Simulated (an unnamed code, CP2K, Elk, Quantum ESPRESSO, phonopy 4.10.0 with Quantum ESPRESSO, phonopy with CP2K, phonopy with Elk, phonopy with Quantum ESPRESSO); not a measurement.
**ScSi3 (Pm-3m): frozen phonons in the unit cell**

Wanted: relaxed cell and Γ modes of ScSi3 (Pm-3m), from more than one program.

Method: DFT LDA, scalar-relativistic, plane waves, JTH PAW pseudopotentials (first level), in Quantum ESPRESSO 7.5.

The structure was built from a prototype and need not be the compound's stable phase.

## (1) Starting point

Symmetry: Pm-3m, No. 221, cubic system. Conventional cell: a = 4.066 Å, b = 4.066 Å, c = 4.066 Å, α = 90.00°, β = 90.00°, γ = 90.00°. Sc has 12 Si at 2.87 Å nearest. Nearest to Si lie 4 Sc at 2.87 Å and 8 Si at 2.87 Å. Farther neighbours are not listed.

## (2) A first look

A cheap run with smearing and empty bands tells whether the crystal has a gap, which sets the smearing width and the k meshes later on.

This step: DFT LDA, scalar-relativistic, plane waves, PAW; PAW set soft_1 (unnamed code).

Contents of input.yaml:

```yaml
crystal:
  lattice:
    - [4.06558543, 0.0, 0.0]
    - [0.0, 4.06558543, 0.0]
    - [0.0, 0.0, 4.06558543]
  atoms:
    - { symbol: Sc, position: [0.0, 0.0, 0.0] }
    - { symbol: Si, position: [0.0, 0.5, 0.5] }
    - { symbol: Si, position: [0.5, 0.0, 0.5] }
    - { symbol: Si, position: [0.5, 0.5, 0.0] }
kpoints:
  mp_grid: { grid: [4, 4, 4] }
hamiltonian:
  xc: lda
  pseudopotentials: { kind: paw, paw: { folder: soft_1 }, xc_functional: pbe }
scf:
  occupations: { method: gaussian, width: 0.1 }
output:
  forces: true
  stress: true
  eigenvalues: true
```

Run with:

```bash
> dft run input.yaml --threads 2 --pin off --max-ram 5120MiB --backend cpu --events-out ev --progress --plain --runs-dir out
```

Numbers of over 12 decimals in the logs are rounded to 6 here.

The log of the run:

```text
Engine: dft, x86_64-unknown-linux-gnu
Pseudopotentials: kind: paw
Pseudopotential: Sc, paw, valence charge 11, recommended cutoff 420 eV (normal), soft_1/Sc.paw
Pseudopotential: Si, paw, valence charge 4, recommended cutoff 420 eV (normal), soft_1/Si.paw
Functional definition: SPW92
  exchange = slater_x
  correlation = pw_c
Crystal: 4 atoms, lattice volume = 67.200 Å³
Basis set: ecut = 420 eV, 1357 PW (Γ)
Bands: 16, of which v1, the nominal top of the filled ones, is band 12 counted from 1 (11 counted from 0)
Symmetry: 48 space group operations
Space group: Pm-3m (ITA 221), of the structure as read, at distance tolerance 4.1e-5 Å
k-points: 10 of 64
Non-local potential: Sc, projectors of the file, l = 0: 3, l = 1: 2, l = 2: 3, l = 3: 1
Non-local potential: Si, projectors of the file, l = 0: 2, l = 1: 2, l = 2: 1
PAW form: soft (Blöchl's): semilocal exchange-correlation on the pseudo side does not see the compensation charge
[...]
E_smearing   = -0.014766  (= −TS)
  E_closure    = 0.000000  (closes the sum)
  Σ components = -3916.021678   (vs F -3916.021678, Δ=0.00e0)
--- Forces (eV/Å), atoms counted from 1 ---
  atom   1  Sc    -0.00000000    -0.00000000     0.00000000
  atom   2  Si     0.00000000    -0.00000000    -0.00000000
  atom   3  Si     0.00000000    -0.00000000    -0.00000000
  atom   4  Si    -0.00000000    -0.00000000    -0.00000000
  max |Σ_I F_I| component: 5.09e-31 eV/Å
--- Stress (GPa, compression-positive) ---
      -11.214083      -0.000000       0.000000
        0.000000     -11.214083       0.000000
        0.000000       0.000000     -11.214083
  P = ⅓ Tr σ = -11.2141 GPa (-112.141 kbar)
--- Band table (eV; the first three rows and the last of 10) ---
  k-point 0: bands = [... 8 lower, 6.4411, 6.4411, 10.9177, 10.9177, 10.9177, 10.9440, 12.4635, 12.4635]
  k-point 1: bands = [... 8 lower, 6.6134, 8.2387, 9.5709, 9.9478, 9.9478, 11.0813, 12.1859, 13.0996]
  k-point 2: bands = [... 8 lower, 6.8170, 7.6024, 9.3828, 9.3828, 10.2732, 10.9768, 11.2654, 12.7536]
  k-point 9: bands = [... 8 lower, 5.6276, 5.6276, 5.6276, 10.6939, 12.2162, 12.2162, 13.1389, 13.1389]
[key lines of the parts left out:]
SCF converged after 7 iterations
Free energy (F): -3916.021678 eV
Fermi energy:    10.035833 eV
```

Run time: 5.7 s. Hardware: 2 threads of Intel Xeon Platinum 8488C (Sapphire Rapids), shared host; peak memory 0.39 GiB.

Numbers from this step:

```
pressure          : -11.21 GPa
volume per atom   : 16.80 Å³
gap on the k-mesh : 0 eV
```

No gap opens on this mesh, so smearing is kept; the start stands at -11 GPa.

## (3) The level's own cell, Quantum ESPRESSO LDA

A level has its own equilibrium cell, which is sought here; levels that aren't relaxed below take the first one's cell. Plane waves with JTH PAW potentials: the basis doesn't move with the atoms and converges with the cutoff.

This step: DFT LDA, scalar-relativistic, plane waves, JTH PAW pseudopotentials (Quantum ESPRESSO 7.5).

Contents of relax.py:

```python
import os
import numpy as np
from ase.io import read, write
from ase.calculators.espresso import Espresso, EspressoProfile
from ase.constraints import FixSymmetry
from ase.optimize import BFGS
from ase.filters import FrechetCellFilter

def calculator(label):
    return Espresso(profile=EspressoProfile(command='mpirun -n 2 pw.x -nk 2', pseudo_dir=os.path.abspath('pseudo')), directory=label,
                    pseudopotentials={'Sc': 'Sc.upf', 'Si': 'Si.upf'}, kpts=(10, 10, 10),
                    input_data=dict(ecutwfc=54.0, ecutrho=270.0, occupations='smearing', smearing='fd', degauss=0.00735, conv_thr=1e-10,
                                    mixing_beta=0.7, electron_maxstep=200, tprnfor=True, tstress=True))

atoms = read('POSCAR')
atoms.set_constraint(FixSymmetry(atoms, symprec=1e-3))
atoms.calc = calculator('relax')
opt = BFGS(FrechetCellFilter(atoms), trajectory='relax.traj')
if not opt.run(fmax=0.002, steps=80):
    raise RuntimeError('relaxation not converged')
print('cell', atoms.cell.cellpar().round(4), 'volume per atom', round(atoms.get_volume() / len(atoms), 4))
```

Contents of POSCAR:

```
Sc Si
 1.0000000000000000
     4.0655854299999996    0.0000000000000000    0.0000000000000000
     0.0000000000000000    4.0655854299999996    0.0000000000000000
     0.0000000000000000    0.0000000000000000    4.0655854299999996
 Sc  Si 
   1   3
Direct
  0.0000000000000000  0.0000000000000000  0.0000000000000000
  0.0000000000000000  0.5000000000000000  0.5000000000000000
  0.5000000000000000  0.0000000000000000  0.5000000000000000
  0.5000000000000000  0.5000000000000000  0.0000000000000000
```

Run with:

```bash
> python relax.py
```

The log of the run:

```text
[clock times left out]
Step          Energy          fmax
BFGS:    0    -3911.076828        1.079183
BFGS:    1    -3911.124652        0.993008
BFGS:    2    -3911.355288        0.181007
BFGS:    3    -3911.361926        0.023281
BFGS:    4    -3911.362013        0.000394
cell [ 3.8976  3.8976  3.8976 90.     90.     90.    ] volume per atom 14.8022
```

The steps of the relaxation:

| step | energy less that of the first step (eV) | volume (Å³) |
| --- | --- | --- |
| 1 | 0.0000 | 67.20 |
| 2 | -0.0478 | 66.43 |
| 3 | -0.2785 | 58.14 |
| 4 | -0.2851 | 59.35 |
| 5 | -0.2852 | 59.21 |

| conventional cell, symmetrised | before | after | change |
| --- | --- | --- | --- |
| a (Å) | 4.066 | 3.898 | -4.1 % |
| b (Å) | 4.066 | 3.898 | -4.1 % |
| c (Å) | 4.066 | 3.898 | -4.1 % |
| volume (Å³/atom) | 16.80 | 14.80 | -11.9 % |

Final coordinates:

```cif
data_structure
_symmetry_space_group_name_H-M 'P 1'
_symmetry_Int_Tables_number 1
_cell_length_a 3.8976
_cell_length_b 3.8976
_cell_length_c 3.8976
_cell_angle_alpha 90.000
_cell_angle_beta 90.000
_cell_angle_gamma 90.000
_cell_volume 59.21
loop_
_atom_site_label
_atom_site_type_symbol
_atom_site_fract_x
_atom_site_fract_y
_atom_site_fract_z
_atom_site_occupancy
Sc1 Sc 0.00000 0.00000 0.00000 1
Si2 Si 0.00000 0.50000 0.50000 1
Si3 Si 0.50000 0.00000 0.50000 1
Si4 Si 0.50000 0.50000 0.00000 1
```

Numbers from this step:

```
volume per atom : 14.80 Å³
```

The cutoff is raised for this step, since the stress converges more slowly than the forces and a low one would shrink the cell.

## (4) Displaced cells, Quantum ESPRESSO LDA (own cell)

At the zone centre all cells move alike, so single atoms of the unit cell are moved, by 0.02 Å along the few directions that symmetry leaves unlike.

Contents of forces.py:

```python
import os
import numpy as np
from ase.io import read, write
from ase.calculators.espresso import Espresso, EspressoProfile
from glob import glob

def calculator(label):
    return Espresso(profile=EspressoProfile(command='mpirun -n 2 pw.x -nk 2', pseudo_dir=os.path.abspath('pseudo')), directory=label,
                    pseudopotentials={'Sc': 'Sc.upf', 'Si': 'Si.upf'}, kpts=(10, 10, 10),
                    input_data=dict(ecutwfc=40.0, ecutrho=200.0, occupations='smearing', smearing='fd', degauss=0.00735, conv_thr=1e-10,
                                    mixing_beta=0.7, electron_maxstep=200, tprnfor=True, tstress=False))

forces = []
for name in sorted(glob('POSCAR-*')):
    atoms = read(name, format='vasp')
    atoms.calc = calculator(name.replace('POSCAR', 'disp'))
    forces.append(atoms.get_forces())
    print(name, 'energy', round(atoms.get_potential_energy(), 6), 'eV  largest force', round(float(abs(forces[-1]).max()), 5), 'eV/A', flush=True)
np.save('forces.npy', np.array(forces))
```

Contents of POSCAR:

```
Sc Si
 1.0000000000000000
     3.8975874999999989    0.0000000000000000    0.0000000000000000
     0.0000000000000000    3.8975874999999989    0.0000000000000000
     0.0000000000000000    0.0000000000000000    3.8975874999999989
 Sc  Si 
   1   3
Direct
  0.0000000000000000  0.0000000000000000  0.0000000000000000
  0.0000000000000000  0.5000000000000000  0.5000000000000000
  0.5000000000000000  0.0000000000000000  0.5000000000000000
  0.5000000000000000  0.5000000000000000  0.0000000000000000
```

Contents of displace.py:

```python
import phonopy
from phonopy.interface.calculator import read_crystal_structure, write_supercells_with_displacements

cell, info = read_crystal_structure('POSCAR', interface_mode='vasp')
ph = phonopy.Phonopy(cell, supercell_matrix=[1, 1, 1], primitive_matrix='P')
ph.generate_displacements(distance=0.02)
write_supercells_with_displacements('vasp', ph.supercell, ph.supercells_with_displacements)
ph.save('phonopy_disp.yaml')
print(len(ph.supercells_with_displacements), 'displaced supercells of', len(ph.supercell), 'atoms')
```

Run with:

```bash
> python displace.py
> python forces.py
```

The log of the run:

```text
POSCAR-001 energy -3911.356757 eV  largest force 0.1615 eV/A
POSCAR-002 energy -3911.357721 eV  largest force 0.0899 eV/A
```

The largest force components lie between 0.090 and 0.16 eV/Å. The forces are taken at 40 Ry, well under the cutoff of the relaxation, so they carry a larger basis error.

## (5) Force constants by phonopy, Quantum ESPRESSO LDA (own cell)

Forces over shifts give the constants, symmetry fills in the rest, and the drift of the forces is removed so that the acoustic modes vanish at Γ.

Contents of phonons.py:

```python
import numpy as np
import phonopy

ph = phonopy.load('phonopy_disp.yaml', produce_fc=False, is_nac=False)
f = np.load('forces.npy')
ph.forces = f - f.mean(axis=1, keepdims=True)
ph.produce_force_constants()
ph.symmetrize_force_constants()
ph.run_qpoints([[0, 0, 0]])
print('THz', np.round(ph.qpoints.frequencies[0], 3))
ph.set_irreps([0, 0, 0], degeneracy_tolerance=0.05)
ph.show_irreps()
```

Run with:

```bash
> python phonons.py
```

The log of the run:

```text
THz [-1.583 -1.583 -1.583  0.     0.     0.     7.644  7.644  7.644  9.997
  9.997  9.997]

-------------------------------
  Irreducible representations
-------------------------------
q-point: [0. 0. 0.]
Point group: m-3m
Point group at q-point: m-3m

Original rotation matrices:

     1         2         3         4         5         6
 --------  --------  --------  --------  --------  --------
  1  0  0  -1  0  0   0 -1  0   0  1  0  -1  0  0   1  0  0
  0  1  0   0 -1  0   1  0  0  -1  0  0   0 -1  0   0  1  0
  0  0  1   0  0 -1   0  0  1   0  0 -1   0  0  1   0  0 -1

     7         8         9        10        11        12
 --------  --------  --------  --------  --------  --------
  0  1  0   0 -1  0   1  0  0  -1  0  0   0 -1  0   0  1  0
 -1  0  0   1  0  0   0 -1  0   0  1  0  -1  0  0   1  0  0
  0  0  1   0  0 -1   0  0 -1   0  0  1   0  0 -1   0  0  1

    13        14        15        16        17        18
 --------  --------  --------  --------  --------  --------
 -1  0  0   1  0  0   0  1  0   0 -1  0   0  0  1   0  0 -1
  0  1  0   0 -1  0   1  0  0  -1  0  0   1  0  0  -1  0  0
  0  0 -1   0  0  1   0  0 -1   0  0  1   0  1  0   0 -1  0

    19        20        21        22        23        24
 --------  --------  --------  --------  --------  --------
  0  0  1   0  0 -1   0  0  1   0  0 -1   0  0  1   0  0 -1
  0 -1  0   0  1  0  -1  0  0   1  0  0   0  1  0   0 -1  0
  1  0  0  -1  0  0   0 -1  0   0  1  0  -1  0  0   1  0  0

    25        26        27        28        29        30
 --------  --------  --------  --------  --------  --------
  0  0 -1   0  0  1   0  0 -1   0  0  1   0  0 -1   0  0  1
  1  0  0  -1  0  0   0 -1  0   0  1  0  -1  0  0   1  0  0
  0 -1  0   0  1  0  -1  0  0   1  0  0   0  1  0   0 -1  0

    31        32        33        34        35        36
 --------  --------  --------  --------  --------  --------
  0  0 -1   0  0  1   0  1  0   0 -1  0   1  0  0  -1  0  0
[...]
37        38        39        40        41        42
 --------  --------  --------  --------  --------  --------
[...]
43        44        45        46        47        48
 --------  --------  --------  --------  --------  --------
[...]
Transformation matrix:

 1.000  0.000  0.000
 0.000  1.000  0.000
 0.000  0.000  1.000

Rotation matrices after transformation matrix:

     E         i        C4        S4       C4^2       sgh
 --------  --------  --------  --------  --------  --------
[...]
C4        S4       C4^2       sgh       C2        sgd
 --------  --------  --------  --------  --------  --------
[...]
C4^2       sgh       C2        sgd       C3        S6
 --------  --------  --------  --------  --------  --------
[...]
C2        sgd       C3        S6        C4        S4
 --------  --------  --------  --------  --------  --------
[...]
C3        S6        C2        sgd       C3        S6
 --------  --------  --------  --------  --------  --------
[...]
C4        S4        C3        S6        C4        S4
 --------  --------  --------  --------  --------  --------
[...]
0  1  0   0 -1  0   0  0  1   0  0 -1   0  0  1   0  0 -1
  1  0  0  -1  0  0   1  0  0  -1  0  0   0 -1  0   0  1  0

    C3        S6        C2        sgd       C3        S6
 --------  --------  --------  --------  --------  --------
  0 -1  0   0  1  0  -1  0  0   1  0  0   0 -1  0   0  1  0
  0  0  1   0  0 -1   0  0  1   0  0 -1   0  0 -1   0  0  1
 -1  0  0   1  0  0   0  1  0   0 -1  0   1  0  0  -1  0  0

    C2        sgd       C3        S6        C4        S4
 --------  --------  --------  --------  --------  --------
 -1  0  0   1  0  0   0  1  0   0 -1  0   1  0  0  -1  0  0
  0  0 -1   0  0  1   0  0 -1   0  0  1   0  0 -1   0  0  1
  0 -1  0   0  1  0  -1  0  0   1  0  0   0  1  0   0 -1  0

Character table:

  1 (  -1.583): T1u
    ( 3,   0.0) ( 3, 180.0) ( 1,   0.0) ( 1, 180.0) ( 1, 180.0) ( 1,   0.0)
    ( 1,   0.0) ( 1, 180.0) ( 1, 180.0) ( 1,   0.0) ( 1, 180.0) ( 1,   0.0)
    ( 1, 180.0) ( 1,   0.0) ( 1, 180.0) ( 1,   0.0) ( 0,   0.0) ( 0,   0.0)
    ( 1, 180.0) ( 1,   0.0) ( 0,   0.0) ( 0,   0.0) ( 1,   0.0) ( 1, 180.0)
    ( 0,   0.0) ( 0,   0.0) ( 1, 180.0) ( 1,   0.0) ( 0,   0.0) ( 0,   0.0)
    ( 1,   0.0) ( 1, 180.0) ( 0,   0.0) ( 0,   0.0) ( 1,   0.0) ( 1, 180.0)
    ( 0,   0.0) ( 0,   0.0) ( 1, 180.0) ( 1,   0.0) ( 0,   0.0) ( 0,   0.0)
    ( 1, 180.0) ( 1,   0.0) ( 0,   0.0) ( 0,   0.0) ( 1,   0.0) ( 1, 180.0)

  4 (  -0.000): T1u
    ( 3,   0.0) ( 3, 180.0) ( 1,   0.0) ( 1, 180.0) ( 1, 180.0) ( 1,   0.0)
    ( 1,   0.0) ( 1, 180.0) ( 1, 180.0) ( 1,   0.0) ( 1, 180.0) ( 1,   0.0)
    ( 1, 180.0) ( 1,   0.0) ( 1, 180.0) ( 1,   0.0) ( 0,   0.0) ( 0,   0.0)
    ( 1, 180.0) ( 1,   0.0) ( 0,   0.0) ( 0,   0.0) ( 1,   0.0) ( 1, 180.0)
    ( 0,   0.0) ( 0,   0.0) ( 1, 180.0) ( 1,   0.0) ( 0,   0.0) ( 0,   0.0)
    ( 1,   0.0) ( 1, 180.0) ( 0,   0.0) ( 0,   0.0) ( 1,   0.0) ( 1, 180.0)
    ( 0,   0.0) ( 0,   0.0) ( 1, 180.0) ( 1,   0.0) ( 0,   0.0) ( 0,   0.0)
    ( 1, 180.0) ( 1,   0.0) ( 0,   0.0) ( 0,   0.0) ( 1,   0.0) ( 1, 180.0)

  7 (   7.644): T2u
[...]
10 (   9.997): T1u
    ( 3,   0.0) ( 3, 180.0) ( 1,   0.0) ( 1, 180.0) ( 1, 180.0) ( 1,   0.0)
    ( 1,   0.0) ( 1, 180.0) ( 1, 180.0) ( 1,   0.0) ( 1, 180.0) ( 1,   0.0)
    ( 1, 180.0) ( 1,   0.0) ( 1, 180.0) ( 1,   0.0) ( 0,   0.0) ( 0,   0.0)
    ( 1, 180.0) ( 1,   0.0) ( 0,   0.0) ( 0,   0.0) ( 1,   0.0) ( 1, 180.0)
    ( 0,   0.0) ( 0,   0.0) ( 1, 180.0) ( 1,   0.0) ( 0,   0.0) ( 0,   0.0)
    ( 1,   0.0) ( 1, 180.0) ( 0,   0.0) ( 0,   0.0) ( 1,   0.0) ( 1, 180.0)
    ( 0,   0.0) ( 0,   0.0) ( 1, 180.0) ( 1,   0.0) ( 0,   0.0) ( 0,   0.0)
    ( 1, 180.0) ( 1,   0.0) ( 0,   0.0) ( 0,   0.0) ( 1,   0.0) ( 1, 180.0)
```

Worked out from the results:

| Property | Result |
| --- | --- |
| highest optical zone-centre mode (no LO-TO term) | 333.5 cm⁻¹ |
| lowest optical zone-centre mode | -52.8 cm⁻¹ |

No LO-TO term; unit eigenvectors of the mass-weighted matrix. Modes at Γ, with each element's share of the kinetic energy (negative means imaginary):

| mode | frequency (cm⁻¹) | symmetry | Sc % | Si % |
| --- | --- | --- | --- | --- |
| 1 | -52.8 | T1u | 21 | 79 |
| 2 | -52.8 | T1u | 21 | 79 |
| 3 | -52.8 | T1u | 21 | 79 |
| 4 | 0.0 | T1u | 35 | 65 |
| 5 | 0.0 | T1u | 35 | 65 |
| 6 | 0.0 | T1u | 35 | 65 |
| 7 | 255.0 | T2u | 0 | 100 |
| 8 | 255.0 | T2u | 0 | 100 |
| 9 | 255.0 | T2u | 0 | 100 |
| 10 | 333.5 | T1u | 44 | 56 |
| 11 | 333.5 | T1u | 44 | 56 |
| 12 | 333.5 | T1u | 44 | 56 |

Displacements in mode 2 (-52.8 cm⁻¹), the largest set to 1:
```
Sc1 -0.03 -0.01 -0.42
Si2  0.06  0.00 -0.17
Si3 -0.01  0.03 -0.17
Si4 -0.01  0.00  1.00
```

Displacements in mode 11 (333.5 cm⁻¹), the largest set to 1:
```
Sc1  0.00  0.00  1.00
Si2  0.00  0.00 -0.97
Si3  0.00  0.00 -0.97
Si4  0.00  0.00  0.34
```

The lowest optical mode at Γ is imaginary, 53i cm⁻¹.

## (6) Displaced cells, CP2K LDA DZVP-MOLOPT-SR-GTH

Gaussian orbitals (DZVP-MOLOPT-SR-GTH) carry the states and a plane-wave grid the density; both limit the forces.

This step: DFT LDA, Gaussian and plane waves, DZVP-MOLOPT-SR-GTH basis, GTH pseudopotentials (CP2K 2026.2).

Contents of forces.py:

```python
import os
import numpy as np
from ase.io import read, write
from ase.units import Rydberg
from ase.calculators.cp2k import CP2K
from glob import glob

INP = '''&FORCE_EVAL
 &DFT
  &XC
   &XC_FUNCTIONAL PADE
   &END
  &END
  &MGRID
   REL_CUTOFF 60
  &END
  &QS
   EPS_DEFAULT 1E-12
  &END
  &KPOINTS
   SCHEME MONKHORST-PACK 12 12 12
   GAMMA_CENTERED T
  &END
  &SCF
   EPS_SCF 2E-8
   SCF_GUESS ATOMIC
   ADDED_MOS 8
   &DIAGONALIZATION
   &END
   &MIXING
    METHOD BROYDEN_MIXING
    ALPHA 0.2
    NBUFFER 10
   &END
   &SMEAR
    METHOD FERMI_DIRAC
    ELECTRONIC_TEMPERATURE 1160
   &END
  &END
 &END
&END'''

def calculator(label):
    return CP2K(command='mpirun -n 2 cp2k.psmp -s', label=label, xc=None, basis_set='DZVP-MOLOPT-SR-GTH', basis_set_file='BASIS_MOLOPT',
                potential_file='GTH_POTENTIALS', pseudo_potential='GTH-PADE', cutoff=800 * Rydberg, max_scf=200,
                stress_tensor=False, print_level='MEDIUM', inp=INP)

forces = []
for name in sorted(glob('POSCAR-*')):
    atoms = read(name, format='vasp')
    atoms.calc = calculator(name.replace('POSCAR', 'disp'))
    forces.append(atoms.get_forces())
    print(name, 'energy', round(atoms.get_potential_energy(), 6), 'eV  largest force', round(float(abs(forces[-1]).max()), 5), 'eV/A', flush=True)
    atoms.calc.close()
np.save('forces.npy', np.array(forces))
```

POSCAR is that of step 4.

displace.py is that of step 4.

Run with:

```bash
> python displace.py
> python forces.py
```

The log of the run:

```text
POSCAR-001 energy -1593.702472 eV  largest force 0.16204 eV/A
POSCAR-002 energy -1593.703465 eV  largest force 0.0886 eV/A
```

Numbers from this step:

```
net force left over, by displaced cell : 0, 0 eV/Å
```

The largest force components lie between 0.089 and 0.16 eV/Å.

(Continued in part 2 of 2.)

[Host names and launcher messages were left out of these logs when they were recorded.]

[Logs are printed without paths, hosts, clocks, repeated set-up lines and the standing remarks that a program may print on its own settings, such as how far it seeks lower states.]

[Hosts, paths, dates, database ids (printed as entryN), source tags and the programs' standing remarks are cut or masked in the printed files.]
